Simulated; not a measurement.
# Simulated STM of Fe monolayer on Ru(0001), started antiferromagnetic, part 3 of 3

Aim: Tersoff-Hamann images and vacuum spectra of Fe monolayer on Ru(0001), started antiferromagnetic.

Plane-wave DFT, PBE, built-in PAW (the session's first sound run).

So far, work function, upper face (eV): step 2 (relaxing the slab, PBE) 4.68; step 3 (band densities for the images, PBE) 4.68; step 4 (another functional: hamiltonian.xc = "lda") 5.00; step 5 (another functional: hamiltonian.xc = "rpbe") 4.53.

## 7. Varying the input: efield.ramp_width = 0.04

Another changed input: it repeats the earlier run that gave the images with efield.ramp_width from 0.06 to 0.04; its output block differs too.

The input, input.yaml:

```yaml
crystal:
  lattice:
    - [5.4, 0.0, 0.0]
    - [1.35, 2.3382685902, 0.0]
    - [0.0, 0.0, 25.4305687671]
  atoms:
    - { symbol: Ru, position: [0.0, 0.0, 0.3342434091] }
    - { symbol: Ru, position: [0.5, 0.0, 0.3342434091] }
    - { symbol: Ru, position: [0.33333333, 0.66666667, 0.4183311863] }
    - { symbol: Ru, position: [0.83333333, 0.66666667, 0.4183311863] }
    - { symbol: Ru, position: [1.16559e-05, -1.16559e-05, 0.5028913296] }
    - { symbol: Ru, position: [0.5000116505, -1.16505e-05, 0.5028913288] }
    - { symbol: Ru, position: [0.3324167445, 0.6675832555, 0.5882355172] }
    - { symbol: Ru, position: [0.8324167237, 0.6675832763, 0.5882355147] }
    - { symbol: Fe, position: [-0.0002903159, 0.0002903159, 0.6664748159], spin: 3.0 }
    - { symbol: Fe, position: [0.4997096876, 0.0002903124, 0.6664748197], spin: -3.0 }
magnetization:
  spin_polarized: true
kpoints:
  mp_grid: { grid: [12, 24, 1] }
hamiltonian:
  xc: pbe
scf:
  occupations: { method: fermi_dirac, width: 0.05 }
  convergence: { dr2_threshold: 1.0e-09 }
  n_extra_bands: 22
efield:
  axis: 3
  dipole_correction: true
  ramp_position: 0.97
  ramp_width: 0.04
output:
  band_densities: [{ e_range: [-0.5, 0] }, { e_range: [0, 0.5] }]
  write_potential: true
  write_density: true
  volumetric_format: npy
```

On the command line:

```bash
dft run input.yaml --threads 4 --pin off --max-ram 12288MiB --backend cpu --events-out ev --progress --plain --runs-dir out
```

Elapsed: 5.3 min, on 4 threads of Arm Neoverse V2, shared host; peak memory 5.2 GiB; 21 min of CPU time.

This step gave:

- energy at zero smearing: -55986.1211 eV
- work function, upper face: 4.683 eV
- work function, lower face: 5.049 eV
- dipole along the normal: 0.02559 e·Å
- decay constant at -0.5 V: 1.141 Å⁻¹
- decay constant at +0.5 V: 1.070 Å⁻¹
- step between the vacuum levels: -0.3667 eV

Tip height over the top atom over a1 and a2. Constant current at the density 3.442e-04 e/Å^3, sample bias -0.5 V.

Ten even steps from '_' (2.994 Å) to '@' (3.005 Å):
```
____..==##@@@@%%++::____..==##@@@@%%++::
____..==##%%@@%%++::____..==##%%@@%%++::
____..==**%%%%##++::____..==**%%%%##++::
..__::==**%%%%##++--..__::==**%%%%##++--
....::==**%%%%##++--....::==**%%%%##++--
....::==##%%%%##++--....::==##%%%%##++--
::::--++##%%%%**++--::::--++##%%%%**++--
::::--++##%%%%##++--::::--++##%%%%##++--
::::--**%%@@%%##++--::::--**%%@@%%##++--
::::==**%%@@@@##++--::::==**%%@@@@##++--
::::==**%%@@@@##++--::::==**%%@@@@##++--
::::==**%%@@@@%%++--::::==**%%@@@@%%++--
::::==**@@@@@@%%++--::::==**@@@@@@%%++--
..::==**@@@@@@%%++--..::==**@@@@@@%%++--
..::--**@@@@@@%%++::..::--**@@@@@@%%++::
....--**%%@@@@%%++::....--**%%@@@@%%++::
__..--**%%@@@@%%++::__..--**%%@@@@%%++::
____::++%%@@@@%%++::____::++%%@@@@%%++::
____::++%%@@@@%%++::____::++%%@@@@%%++::
____::==##@@@@%%++::____::==##@@@@%%++::
```
Columns: a1 from 0 to 0.95; rows upwards: a2 from 0 to 0.95.

Tip height over the top atom over a1 and a2. Constant current at the density 3.442e-04 e/Å^3, sample bias -0.5 V, tip polarisation 0.4 along the up spin.

Ten even steps from '_' (2.93 Å) to '@' (3.05 Å):
```
@@@@@@%%##**++--::______..::==++##%%@@@@
@@@@@@%%##**++--::..____..::==++##%%@@@@
@@@@@@%%##**++==::..____..::--++**##%%@@
@@@@@@%%%%**++==::..____..::--++**##%%@@
@@@@@@%%##**++==--::......::--++**##%%%%
@@@@@@%%##**++==--::......::==++**##%%%%
%%%%%%%%##**++==--::::..::--==++**##%%%%
%%%%%%%%##**++==--::::::::--==++**##%%%%
%%%%%%####**++==--::::::::--==++**##%%%%
%%%%%%####**++==--::::::--==++**####%%%%
%%%%%%##****++==--::::::--==++**####%%%%
%%%%%%##**++==--::::::::--==++**##%%%%%%
%%%%%%##**++==--::::::::--==++**##%%%%%%
@@%%%%##**++==--::....::--==++**##%%@@@@
@@%%%%##**++==--::......::==++**%%%%@@@@
@@@@%%##**++==--....__..::==++**%%@@@@@@
@@@@%%##**++==::..____..::--++**%%@@@@@@
@@@@@@%%##++==--..______..--++**##@@@@@@
@@@@@@%%##**==--..______..--==**##%%@@@@
@@@@@@%%##**==--..______..::==**##%%@@@@
```
Columns: a1 from 0 to 0.95; rows upwards: a2 from 0 to 0.95.

Tip height over the top atom over a1 and a2. Constant current at the density 2.660e-04 e/Å^3, sample bias +0.5 V.

Values in Å, 12 rows by 16 columns, each cell a mean:
```
2.991 2.994 2.999 3.004 3.004 3.001 2.996 2.992 2.991 2.994 2.999 3.004 3.004 3.001 2.996 2.992
2.994 2.995 2.999 3.004 3.007 3.006 3.002 2.997 2.994 2.995 2.999 3.004 3.007 3.006 3.002 2.997
2.997 2.997 3.000 3.004 3.009 3.009 3.007 3.003 2.997 2.997 3.000 3.004 3.009 3.009 3.007 3.003
3.002 2.999 3.000 3.004 3.008 3.011 3.010 3.007 3.002 2.999 3.000 3.004 3.008 3.011 3.010 3.007
3.005 3.001 3.000 3.002 3.006 3.010 3.011 3.009 3.005 3.001 3.000 3.002 3.006 3.010 3.011 3.009
3.007 3.003 3.000 3.000 3.003 3.006 3.009 3.009 3.007 3.003 3.000 3.000 3.003 3.006 3.009 3.009
3.006 3.003 2.999 2.997 2.998 3.001 3.005 3.007 3.006 3.003 2.999 2.997 2.998 3.001 3.005 3.007
3.004 3.003 2.999 2.996 2.994 2.996 3.000 3.003 3.004 3.003 2.999 2.996 2.994 2.996 3.000 3.003
3.000 3.001 2.999 2.996 2.993 2.992 2.994 2.997 3.000 3.001 2.999 2.996 2.993 2.992 2.994 2.997
2.996 2.999 2.999 2.997 2.993 2.990 2.990 2.991 2.996 2.999 2.999 2.997 2.993 2.990 2.990 2.991
2.992 2.997 2.999 2.999 2.996 2.992 2.989 2.989 2.992 2.997 2.999 2.999 2.996 2.992 2.989 2.989
2.990 2.995 2.999 3.001 3.000 2.995 2.991 2.989 2.990 2.995 2.999 3.001 3.000 2.995 2.991 2.989
```
Columns: a1 from 0 to 0.95; rows upwards: a2 from 0 to 0.95.

Tip height over the top atom over a1 and a2. Constant current at the density 2.660e-04 e/Å^3, sample bias +0.5 V, tip polarisation 0.4 along the up spin.

Ten even steps from '_' (2.955 Å) to '@' (3.018 Å):
```
@@@@@@@@%%##**==::..__..--==**##%%@@@@@@
@@@@@@@@@@%%##++--::....::==**##%%@@@@@@
@@@@@@@@@@@@%%**++--::::--==**##%%@@@@@@
@@@@@@@@@@@@%%##**==------==**##%%%%@@@@
@@@@@@@@@@@@@@%%##**========**##%%%%@@@@
%%%%%%@@@@@@@@@@%%##**++==++**##%%%%%%%%
%%%%%%%%%%@@@@@@%%%%##**++++**##%%%%%%%%
%%######%%%%%%@@@@%%####******##%%%%%%%%
%%####**####%%%%%%%%%%####**####%%%%%%%%
%%##********####%%%%%%%%######%%%%%%%%%%
%%##**++++++****##%%%%%%%%####%%%%@@@@%%
%%##**++======++**####%%%%%%%%%%%%@@@@%%
%%##**++==----==++**####%%%%%%%%%%@@@@@@
%%##**++==--::----==**####%%%%%%@@@@@@@@
@@%%##++==--::..::--==**####%%%%@@@@@@@@
@@%%##**==--::....::--++**##%%%%@@@@@@@@
@@@@%%**++--::..__..::==++**##%%@@@@@@@@
@@@@%%##**==::..____..--==**##%%@@@@@@@@
@@@@@@%%##++--..______::==++##%%%%@@@@@@
@@@@@@@@%%**==--..____..--++**%%%%@@@@@@
```
Columns: a1 from 0 to 0.95; rows upwards: a2 from 0 to 0.95.

```
                                                   quantity  this run  earlier run  difference
                             work function, upper face (eV)     4.683        4.683     -1.4e-4
                             work function, lower face (eV)     5.049        5.049      1.4e-4
                              dipole along the normal (e·Å)   0.02559      0.02556      2.1e-5
                             decay constant at -0.5 V (Å⁻¹)     1.141        1.141     -1.1e-6
               corrugation at -0.5 V, setpoint from 3 Å (Å)   0.01092      0.01092     -6.5e-9
corrugation at -0.5 V, setpoint from 3 Å, polarised tip (Å)    0.1222       0.1222      2.9e-7
                             decay constant at +0.5 V (Å⁻¹)     1.070        1.070     -8.3e-7
               corrugation at +0.5 V, setpoint from 3 Å (Å)   0.02353      0.02353      8.2e-7
```

Nothing in the table moves by 0.01 in its unit (for the dipole 0.5 % and 5e-5 e·Å).

## 8. Summary of results

```yaml
work_function: 4.68 eV
filled_states_sample_bias_minus_0p1_v_setpoint_the_mean_density_at_3_a: corrugation 0.034 Å, highest over Ru
filled_states_sample_bias_minus_0p1_v_setpoint_the_mean_density_at_4p5_a: corrugation 0.0048 Å, too flat to name a site
filled_states_sample_bias_minus_0p5_v_setpoint_the_mean_density_at_3_a: corrugation 0.011 Å, highest 1.1 Å off the nearest upper atom (Fe)
filled_states_sample_bias_minus_0p5_v_setpoint_the_mean_density_at_4p5_a: corrugation 0.0013 Å, too flat to name a site
filled_states_sample_bias_minus_1_v_setpoint_the_mean_density_at_3_a: corrugation 0.0095 Å, too flat to name a site
filled_states_sample_bias_minus_1_v_setpoint_the_mean_density_at_4p5_a: corrugation 0.0010 Å, too flat to name a site
empty_states_sample_bias_plus_0p1_v_setpoint_the_mean_density_at_3_a: corrugation 0.014 Å, highest over Ru
empty_states_sample_bias_plus_0p1_v_setpoint_the_mean_density_at_4p5_a: corrugation 0.0022 Å, too flat to name a site
empty_states_sample_bias_plus_0p5_v_setpoint_the_mean_density_at_3_a: corrugation 0.024 Å, highest over Ru
empty_states_sample_bias_plus_0p5_v_setpoint_the_mean_density_at_4p5_a: corrugation 0.0038 Å, too flat to name a site
empty_states_sample_bias_plus_1_v_setpoint_the_mean_density_at_3_a: corrugation 0.028 Å, highest over Fe
empty_states_sample_bias_plus_1_v_setpoint_the_mean_density_at_4p5_a: corrugation 0.0030 Å, too flat to name a site
```

The bright spots lie over Ru or, by bias and height, over a point to the side of Fe in the filled states and over Ru or, by bias and height, over Fe in the empty states, with corrugations from 0.0010 to 0.034 Å. Between 3 and 5 Å the density falls as exp(−2κz) with κ from 1.04 to 1.19 Å⁻¹, so the current drops by a factor of 8.1 to 11 per ångström. A spin-polarised tip changes the corrugation; over all biases run the largest change is from 0.0095 to 0.15 Å. Atoms of opposite moment, alike to a plain tip, then look different. Windows of 0.1 eV or less hold few states of the mesh, so their images are sensitive to sampling. The Tersoff-Hamann model takes an s-wave tip and leaves out forces between tip and sample. The in-plane cell was held at the value typed in, not relaxed. The magnetic order is the one reached from the typed start; other orders were not compared. Spin-orbit coupling is left out, which matters for the bands of elements this heavy.

[Logs are printed without paths, hosts, clocks, repeated set-up lines and the standing remarks that a program may print on its own settings, such as how far it seeks lower states.]

[Hosts, paths, dates, database ids (printed as entryN), source tags and the programs' standing remarks are cut or masked in the printed files.]
